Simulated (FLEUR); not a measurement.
**1 ML Fe on Pt(001), 5 substrate layers: moments or none**

Aim: find out whether 1 ML Fe on Pt(001), 5 substrate layers carries moments when they start parallel, and what they gain.

Program: FLEUR MaX-R8.1. Level of theory: LDA (VWN); all-electron FLAPW film, Dirac cores, scalar-relativistic bands. Results are calculated unless marked as measured.

## (1) Set-up

The cell holds 6 atoms: 5 Pt and 1 Fe. Cell: a = 2.773 Å, b = 2.773 Å, c = 23.621 Å, α = 90.0°, β = 90.0°, γ = 90.0°. Pseudomorphic film on a typed substrate lattice, hard-sphere layer spacings, unrelaxed. Vacuum lies along c.

As a file:

```cif
data_structure
_symmetry_space_group_name_H-M 'P 1'
_symmetry_Int_Tables_number 1
_cell_length_a 2.7731
_cell_length_b 2.7731
_cell_length_c 23.6210
_cell_angle_alpha 90.000
_cell_angle_beta 90.000
_cell_angle_gamma 90.000
_cell_volume 181.65
loop_
_atom_site_label
_atom_site_type_symbol
_atom_site_fract_x
_atom_site_fract_y
_atom_site_fract_z
_atom_site_occupancy
Pt1 Pt 0.00000 0.00000 0.29635 1
Pt2 Pt 0.50000 0.50000 0.37936 1
Pt3 Pt 0.00000 0.00000 0.46238 1
Pt4 Pt 0.50000 0.50000 0.54539 1
Pt5 Pt 0.00000 0.00000 0.62841 1
Fe6 Fe 0.50000 0.50000 0.70365 1
```

## (2) Start 1: ferro +

The parallel start comes first: it shows whether parallel moments hold.

inpgen writes inp.xml from crystal.txt; cutoffs, mixing, functional, smearing and local orbitals are then set in the file. The k list default-1 (kpts.xml, not shown) is a Γ-centred 10×10×1 mesh; where the ranks do not divide the number of points, some are split in two of half the weight.

The input, inp.xml:

```
<?xml version="1.0" encoding="UTF-8" standalone="no"?>
<fleurInput fleurInputVersion="0.39">
   <comment>
      FePt5
   </comment>
   <calculationSetup>
      <cutoffs Kmax="3.6" Gmax="10.8" GmaxXC="10.8" numbands="0"/>
      <scfLoop itmax="120" minDistance="0.00002" maxIterBroyd="15" imix="Anderson" alpha="0.03" precondParam="0.0" spinf="2.0" sdNocoIR="T"/>
      <coreElectrons ctail="T" frcor="F" kcrel="0" coretail_lmax="0"/>
      <xcFunctional name="vwn" relativisticCorrections="F"/>
      <magnetism jspins="2"/>
      <soc l_soc="F" theta="0.0" phi="0.0" spav="F"/>
      <expertModes spex="0" secvar="F"/>
      <geometryOptimization l_f="F" forcealpha="1.0" forcemix="BFGS" epsdisp="0.00001" epsforce="0.00001"/>
      <ldaU l_linMix="F" mixParam="0.05" spinf="1.0"/>
   </calculationSetup>
   <cell>
      <bzIntegration valenceElectrons="96.0" mode="hist" fermiSmearingEnergy="0.00183747">
         <kPointListSelection listName="default-1"/>
         <xi:include xmlns:xi="http://www.w3.org/2001/XInclude" href="kpts.xml"> </xi:include>
      </bzIntegration>
      <xi:include xmlns:xi="http://www.w3.org/2001/XInclude" href="sym.xml"> </xi:include>
      <filmLattice scale="1.0" dVac="23.74" dTilda="26.24">
         <bravaisMatrixFilm>
            <row-1>    5.2404580976381219     0.0000000000000000</row-1>
            <row-2>    0.0000000000000000     5.2404580976381219</row-2>
         </bravaisMatrixFilm>
         <vacuumEnergyParameters vacuum="1" spinUp="-.25" spinDown="-.25"/>
         <vacuumEnergyParameters vacuum="2" spinUp="-.25" spinDown="-.25"/>
      </filmLattice>
   </cell>
   <atomSpecies>
      <species name="Platinum (Pt)" element="Pt" atomicNumber="78">
         <mtSphere radius="2.38" gridPoints="787" logIncrement="0.017"/>
         <atomicCutoffs lmax="8" lnonsphr="6"/>
         <electronConfig flipSpins="F">
            <coreConfig>(1s1/2) (2s1/2) (2p1/2) (2p3/2) (3s1/2) (3p1/2) (3p3/2) (4s1/2) (3d3/2) (3d5/2) (4p1/2) (4p3/2) (5s1/2) (4d3/2) (4d5/2) (4f5/2) (4f7/2)</coreConfig>
            <valenceConfig>(5p1/2) (5p3/2) (6s1/2) (5d3/2) (5d5/2)</valenceConfig>
            <stateOccupation state="(6s1/2)" spinUp="0.500000" spinDown="0.500000"/>
            <stateOccupation state="(5d3/2)" spinUp="1.800000" spinDown="1.800000"/>
            <stateOccupation state="(5d5/2)" spinUp="2.700000" spinDown="2.700000"/>
         </electronConfig>
         <energyParameters s="6" p="6" d="5" f="5"/>
         <lo type="SCLO" l="1" n="5" eDeriv="0"/>
      </species>
      <species name="Iron (Fe) 2.800" element="Fe" atomicNumber="26">
         <mtSphere radius="2.38" gridPoints="787" logIncrement="0.016"/>
         <atomicCutoffs lmax="8" lnonsphr="6"/>
         <electronConfig flipSpins="F">
            <coreConfig>(1s1/2) (2s1/2) (2p1/2) (2p3/2)</coreConfig>
            <valenceConfig>(3s1/2) (3p1/2) (3p3/2) (4s1/2) (3d3/2) (3d5/2)</valenceConfig>
            <stateOccupation state="(3d3/2)" spinUp="1.4" spinDown="1.0"/>
            <stateOccupation state="(3d5/2)" spinUp="3.0" spinDown="0.6"/>
         </electronConfig>
         <energyParameters s="4" p="4" d="3" f="4"/>
         <lo type="SCLO" l="0" n="3" eDeriv="0"/>
         <lo type="SCLO" l="1" n="3" eDeriv="0"/>
      </species>
   </atomSpecies>
   <atomGroups>
      <atomGroup species="Platinum (Pt)">
         <filmPos label="                   1">.0000000000 .0000000000 -9.0905520264</filmPos>
         <force calculate="T" relaxXYZ="TTT"/>
      </atomGroup>
      <atomGroup species="Platinum (Pt)">
         <filmPos label="                   2">1.000/2.000 1.000/2.000 -5.3849917306</filmPos>
         <force calculate="T" relaxXYZ="TTT"/>
      </atomGroup>
      <atomGroup species="Platinum (Pt)">
         <filmPos label="                   3">.0000000000 .0000000000 -1.6793867977</filmPos>
         <force calculate="T" relaxXYZ="TTT"/>
      </atomGroup>
      <atomGroup species="Platinum (Pt)">
         <filmPos label="                   4">1.000/2.000 1.000/2.000 2.0261734981</filmPos>
         <force calculate="T" relaxXYZ="TTT"/>
      </atomGroup>
      <atomGroup species="Platinum (Pt)">
         <filmPos label="                   5">.0000000000 .0000000000 5.7317337938</filmPos>
         <force calculate="T" relaxXYZ="TTT"/>
      </atomGroup>
      <atomGroup species="Iron (Fe) 2.800">
         <filmPos label="                   6">1.000/2.000 1.000/2.000 9.0905520264</filmPos>
         <force calculate="T" relaxXYZ="TTT"/>
      </atomGroup>
   </atomGroups>
   <output dos="F" band="F" slice="F">
      <bandDOS minEnergy="-.5*Htr" maxEnergy="0.5*Htr" sigma="0.015" storeEVData="T"/>
      <plotting iplot="0" polar="F">
         <plot TwoD="T" vec1="  1.0  0.0  0.0" vec2="  0.0  1.0  0.0" vec3="  0.0  0.0  1.0" zero="  0.0  0.0 -0.5" file="plot"/>
      </plotting>
      <moessbauerParams electricFieldGradient="F" isomerShift="F" coreHyperfine="F" valenceHyperfine="F"/>
   </output>
</fleurInput>
```

The input, crystal.txt:

```
FePt5
&input film=T cartesian=F /
2.77313100000  0.00000000000  0.00000000000
0.00000000000  2.77313100000  0.00000000000
0.00000000000  0.00000000000  1.00000000000
1.8897261246
1.0 1.0 1.0

6
78 0.00000000000  0.00000000000  -9.09055202638
78 0.50000000000  0.50000000000  -5.38499173063
78 0.00000000000  0.00000000000  -1.67938679765
78 0.50000000000  0.50000000000  2.02617349810
78 0.00000000000  0.00000000000  5.73173379384
26 0.50000000000  0.50000000000  9.09055202638 : 2.800

&kpt div1=10 div2=10 div3=1 gamma=T /
```

Run with:

```sh
OMP_NUM_THREADS=1 inpgen -f crystal.txt > inpgen.log  # inp.xml is then edited as shown
OMP_NUM_THREADS=1 mpirun -n 4 fleur_MPI > fleur.log
```

Log:

```text
Welcome to FLEUR        (www.flapw.de)
      MaX-Release 8.1          (www.max-centre.eu)

 ========== k-point set info ==========
 Selected k-point list: default-1
 k-point list type: mesh
 0 x 0 x 0
 Number of k points: 24

 ------------Calculation Setup---------------------------
 Number of MPI-tasks      :            4
 Number of PE/node        :            4
 Number of OMP-threads    :            1
 k-points in parallel     :            4
 pe's per k-point         :            1
 No of k-point loops      :            6
 Eigenvalue solver        :       lapack
 Number of basis functions:          620
 Approximate size of matrices (H+S) per k-point:         0.011 GB
 --------------------------------------------------------
 Iteration:     1   Distance:      46.88972656 me/bohr^3
 Iteration:     2   Distance:      87.41068157 me/bohr^3
 Iteration:     3   Distance:      44.00739509 me/bohr^3
 Iteration:     4   Distance:      62.79273906 me/bohr^3
 Iteration:     5   Distance:      41.95065356 me/bohr^3
 Iteration:     6   Distance:      21.74526892 me/bohr^3
 Iteration:     7   Distance:      19.08776368 me/bohr^3
 Iteration:     8   Distance:      15.42878719 me/bohr^3
 Iteration:     9   Distance:      15.78756627 me/bohr^3
 Iteration:    10   Distance:      18.55809392 me/bohr^3
[... 64 iterations left out ...]
 Iteration:    75   Distance:       0.00040223 me/bohr^3
 Iteration:    76   Distance:       0.00024194 me/bohr^3
 Iteration:    77   Distance:       0.00027373 me/bohr^3
 Iteration:    78   Distance:       0.00026397 me/bohr^3
 Iteration:    79   Distance:       0.00002912 me/bohr^3
 Iteration:    80   Distance:       0.00004920 me/bohr^3
 Iteration:    81   Distance:       0.00002786 me/bohr^3
 Iteration:    82   Distance:       0.00002665 me/bohr^3
 Iteration:    83   Distance:       0.00003177 me/bohr^3
 Iteration:    84   Distance:       0.00001017 me/bohr^3

 ********************************************************************
 Run finished successfully
 Stop message:
   all done
 ********************************************************************

--- out.xml (last complete iteration) ---
<iteration numberForCurrentRun="   84" overallNumber="   84">
         [... left out ...]
         <bandgap value="0.0000000000" units="eV"/>
         <sumValenceSingleParticleEnergies value="-99.0874556841" units="Htr"/>
         <FermiEnergy value="-0.1669623146" units="Htr"/>
         <valenceDensity>
            <mtCharges spin="1">
               <mtCharge atomType="1" total="6.9892343" s="0.2076864" p="3.0869717" d="3.6771193" f="0.0137291"/>
               <mtCharge atomType="2" total="7.0213092" s="0.2072787" p="3.1364805" d="3.6484827" f="0.0233966"/>
               <mtCharge atomType="3" total="7.0374765" s="0.2088753" p="3.1389687" d="3.6609627" f="0.0231116"/>
               <mtCharge atomType="4" total="7.0616709" s="0.2081391" p="3.1373481" d="3.6878409" f="0.0227473"/>
               <mtCharge atomType="5" total="7.1980845" s="0.2187667" p="3.1392479" d="3.8137968" f="0.0209627"/>
               <mtCharge atomType="6" total="8.9085898" s="1.1938198" p="3.1413697" d="4.5583101" f="0.0112865"/>
            </mtCharges>
            <mtCharges spin="2">
               <mtCharge atomType="1" total="6.9932341" s="0.2084057" p="3.0880640" d="3.6792490" f="0.0137790"/>
               <mtCharge atomType="2" total="7.0464563" s="0.2073850" p="3.1371590" d="3.6727821" f="0.0234437"/>
               <mtCharge atomType="3" total="7.0449769" s="0.2092229" p="3.1399530" d="3.6672411" f="0.0230157"/>
               <mtCharge atomType="4" total="7.0381213" s="0.2103855" p="3.1385622" d="3.6612370" f="0.0224614"/>
               <mtCharge atomType="5" total="6.9135801" s="0.2298233" p="3.1491759" d="3.5099804" f="0.0199186"/>
               <mtCharge atomType="6" total="5.8768495" s="1.1778172" p="3.1287866" d="1.5564708" f="0.0102783"/>
            </mtCharges>
            <spinDependentCharge spin="1" total="49.6678129" interstitial="5.3301286" mtSpheres="44.2163652" vacuum1="0.0572214" vacuum2="0.0640977"/>
            <spinDependentCharge spin="2" total="46.3321874" interstitial="5.3066502" mtSpheres="40.9132182" vacuum1="0.0477476" vacuum2="0.0645714"/>
            <totalCharge value="96.0000003364"/>
         </valenceDensity>
         [... left out ...]
         <allElectronCharges>
            <spinDependentCharge spin="1" total="209.6678129" interstitial="5.3350013" mtSpheres="204.2114888" vacuum1="0.0572214" vacuum2="0.0641015"/>
            <spinDependentCharge spin="2" total="206.3321874" interstitial="5.3115233" mtSpheres="200.9083413" vacuum1="0.0477476" vacuum2="0.0645752"/>
            <totalCharge value="416.0000002814"/>
         </allElectronCharges>
         <magneticMomentsInMTSpheres units="muBohr">
            <globalMagMoment atomType="1" vec="0.00000   0.00000  -0.00400"/>
            <localMagMoment atomType="1" vec="0.00000   0.00000  -0.00400"/>
            <globalMagMoment atomType="2" vec="0.00000   0.00000  -0.02515"/>
            <localMagMoment atomType="2" vec="0.00000   0.00000  -0.02515"/>
            <globalMagMoment atomType="3" vec="0.00000   0.00000  -0.00750"/>
            <localMagMoment atomType="3" vec="0.00000   0.00000  -0.00750"/>
            <globalMagMoment atomType="4" vec="0.00000   0.00000   0.02355"/>
            <localMagMoment atomType="4" vec="0.00000   0.00000   0.02355"/>
            <globalMagMoment atomType="5" vec="0.00000   0.00000   0.28450"/>
            <localMagMoment atomType="5" vec="0.00000   0.00000   0.28450"/>
            <globalMagMoment atomType="6" vec="0.00000   0.00000   3.03174"/>
            <localMagMoment atomType="6" vec="0.00000   0.00000   3.03174"/>
         </magneticMomentsInMTSpheres>
         <orbitalMomentsInMTSpheres units="muBohr">
            <globalMagMoment atomType="1" vec="0.00000   0.00000   0.00000"/>
            <localMagMoment atomType="1" vec="0.00000   0.00000   0.00000"/>
            <globalMagMoment atomType="2" vec="0.00000   0.00000   0.00000"/>
            <localMagMoment atomType="2" vec="0.00000   0.00000   0.00000"/>
            <globalMagMoment atomType="3" vec="0.00000   0.00000   0.00000"/>
            <localMagMoment atomType="3" vec="0.00000   0.00000   0.00000"/>
            <globalMagMoment atomType="4" vec="0.00000   0.00000   0.00000"/>
[... rest left out ...]
```

Elapsed: 5 min, on 4 MPI ranks of Intel Xeon Platinum 8375C at 2.90GHz (Ice Lake), shared host; peak memory 0.47 GiB.

Spin moment in the muffin-tin sphere by atom:

| atom | spin moment in the muffin-tin sphere (μB) |
| --- | --- |
| Pt1 | 0.00 |
| Pt2 | -0.03 |
| Pt3 | -0.01 |
| Pt4 | 0.02 |
| Pt5 | 0.28 |
| Fe6 | 3.03 |

Numbers from this step:

```
free energy                                                       : -2542983.0829 eV
program's band gap on this mesh (in a metal only a level spacing) : 0 eV
magnetization                                                     : 3.336 μB
final state                                                       : ferromagnetic
```

After 84 cycles the largest moment stands at 3.03 μB.

## (3) Start 2: no spin polarisation

A spinless run gives the zero against which the gain from the moments is read.

inp.xml, as its differences from that of step 2:

```diff
@@ -10,3 +10,3 @@
       <xcFunctional name="vwn" relativisticCorrections="F"/>
-      <magnetism jspins="2"/>
+      <magnetism jspins="1"/>
       <soc l_soc="F" theta="0.0" phi="0.0" spav="F"/>
@@ -45,3 +45,3 @@
       </species>
-      <species name="Iron (Fe) 2.800" element="Fe" atomicNumber="26">
+      <species name="Iron (Fe)" element="Fe" atomicNumber="26">
          <mtSphere radius="2.38" gridPoints="787" logIncrement="0.016"/>
@@ -51,4 +51,4 @@
             <valenceConfig>(3s1/2) (3p1/2) (3p3/2) (4s1/2) (3d3/2) (3d5/2)</valenceConfig>
-            <stateOccupation state="(3d3/2)" spinUp="1.4" spinDown="1.0"/>
-            <stateOccupation state="(3d5/2)" spinUp="3.0" spinDown="0.6"/>
+            <stateOccupation state="(3d3/2)" spinUp="1.200000" spinDown="1.200000"/>
+            <stateOccupation state="(3d5/2)" spinUp="1.800000" spinDown="1.800000"/>
          </electronConfig>
@@ -80,3 +80,3 @@
       </atomGroup>
-      <atomGroup species="Iron (Fe) 2.800">
+      <atomGroup species="Iron (Fe)">
          <filmPos label="                   6">1.000/2.000 1.000/2.000 9.0905520264</filmPos>
```

crystal.txt, as its differences from that of step 2:

```diff
@@ -14,3 +14,3 @@
 78 0.00000000000  0.00000000000  5.73173379384
-26 0.50000000000  0.50000000000  9.09055202638 : 2.800
+26 0.50000000000  0.50000000000  9.09055202638
```

Log:

```text
[banner, memory and clock lines left out]
Welcome to FLEUR        (www.flapw.de)
      MaX-Release 8.1          (www.max-centre.eu)

 ========== k-point set info ==========
 Selected k-point list: default-1
 k-point list type: mesh
 0 x 0 x 0
 Number of k points: 24

 ------------Calculation Setup---------------------------
 Number of PE/node        :            4
 Number of OMP-threads    :            1
 k-points in parallel     :            4
 pe's per k-point         :            1
 No of k-point loops      :            6
 Eigenvalue solver        :       lapack
 Number of basis functions:          620
 Approximate size of matrices (H+S) per k-point:         0.011 GB
 Iteration:     1   Distance:      49.11899337 me/bohr^3
 Iteration:     2   Distance:      87.56670382 me/bohr^3
 Iteration:     3   Distance:      49.70945310 me/bohr^3
 Iteration:     4   Distance:      34.30245768 me/bohr^3
 Iteration:     5   Distance:      42.96265739 me/bohr^3
 Iteration:     6   Distance:      20.97482121 me/bohr^3
 Iteration:     7   Distance:      37.67611937 me/bohr^3
 Iteration:     8   Distance:      20.01165814 me/bohr^3
 Iteration:     9   Distance:      21.87654683 me/bohr^3
 Iteration:    10   Distance:      21.23980235 me/bohr^3
[... 44 iterations left out ...]
 Iteration:    55   Distance:       0.00052049 me/bohr^3
 Iteration:    56   Distance:       0.00028734 me/bohr^3
 Iteration:    57   Distance:       0.00012172 me/bohr^3
 Iteration:    58   Distance:       0.00151369 me/bohr^3
 Iteration:    59   Distance:       0.00003718 me/bohr^3
 Iteration:    60   Distance:       0.00010052 me/bohr^3
 Iteration:    61   Distance:       0.00005412 me/bohr^3
 Iteration:    62   Distance:       0.00002749 me/bohr^3
 Iteration:    63   Distance:       0.00003709 me/bohr^3
 Iteration:    64   Distance:       0.00000651 me/bohr^3

 ********************************************************************
 Run finished successfully
 Stop message:
   all done
 ********************************************************************

--- out.xml (last complete iteration) ---
<iteration numberForCurrentRun="   64" overallNumber="   64">
         [... left out ...]
         <bandgap value="0.0130381672" units="eV"/>
         <sumValenceSingleParticleEnergies value="-100.7122180826" units="Htr"/>
         <FermiEnergy value="-0.1871198896" units="Htr"/>
         <valenceDensity>
            <mtCharges spin="1">
               <mtCharge atomType="1" total="13.9822421" s="0.4157420" p="6.1750498" d="7.3564150" f="0.0275796"/>
               <mtCharge atomType="2" total="14.0676740" s="0.4142312" p="6.2734246" d="7.3219215" f="0.0467317"/>
               <mtCharge atomType="3" total="14.0874000" s="0.4178081" p="6.2780027" d="7.3346018" f="0.0459253"/>
               <mtCharge atomType="4" total="14.0948337" s="0.4218180" p="6.2787169" d="7.3380168" f="0.0452614"/>
               <mtCharge atomType="5" total="14.0730514" s="0.4493858" p="6.2919733" d="7.2780292" f="0.0433284"/>
               <mtCharge atomType="6" total="14.8334261" s="2.3485209" p="6.2490466" d="6.2073814" f="0.0212765"/>
            </mtCharges>
            <spinDependentCharge spin="1" total="96.0000003" interstitial="10.6312214" mtSpheres="85.1386272" vacuum1="0.1015482" vacuum2="0.1286036"/>
            <totalCharge value="96.0000003415"/>
         </valenceDensity>
         [... left out ...]
         <totalEnergy value="   -93452.8690866834" units="Htr">
            <sumOfEigenvalues value="   -57588.6907654364">
               <coreElectrons value="-57487.9785473538"/>
               <valenceElectrons value="-100.7122180826"/>
            </sumOfEigenvalues>
            <densityCoulombPotentialIntegral value="-161965.9029164008"/>
            <densityEffectivePotentialIntegral value="-164339.8108997621"/>
            <chargeDenXCDenIntegral value="-1788.3828493246"/>
            <FockExchangeEnergyValence value="0.0000000000"/>
            <FockExchangeEnergyCore value="0.0000000000"/>
         [... left out ...]
            <tkbTimesEntropy value="0.0042432642"/>
            <freeEnergy value="-93452.8733299476"/>
            <extrapolationTo0K value="-93452.8712083155"/>
         </totalEnergy>
         <densityConvergence units="me/bohr^3">
            <chargeDensity spin="1" distance="0.0000065111"/>
         </densityConvergence>
      </iteration>
```

The job ended after 2 min (4 MPI ranks; peak memory 0.35 GiB).

This step gave:

- free energy: -2542982.2320 eV
- program's band gap on this mesh (in a metal only a level spacing): 0.01304 eV
- final state: non-magnetic (no spin polarisation)

It lies 851 meV a seeded atom over the first start.

## (4) The states side by side

Free energies are divided by the number of seeded atoms.

Orders:

| start | final state | typed order kept | energy over the lowest (meV a seeded atom) | largest sphere moment (μB) | net moment (μB a primitive cell) | mesh matched | CPU time (s) |
| --- | --- | --- | --- | --- | --- | --- | --- |
| ferro + | ferromagnetic | yes | 0 | 3.032 | 3.336 | yes | 1203 |
| no spin polarisation | non-magnetic | - | 850.9 | 0 | 0 | yes | 467.4 |

[end of part 1 of 2]

[Logs and program files are shortened in this print: banners, set-up blocks, solver, clock and traceback lines can be left out without a mark of their own.]

[Logs are printed without paths, hosts, clocks, repeated set-up lines and the standing remarks that a program may print on its own settings, such as how far it seeks lower states.]

[Hosts, paths, dates, database ids (printed as entryN), source tags and the programs' standing remarks are cut or masked in the printed files.]

[Where a cell is said to come from a database of computed structures, the database is the Materials Project.]
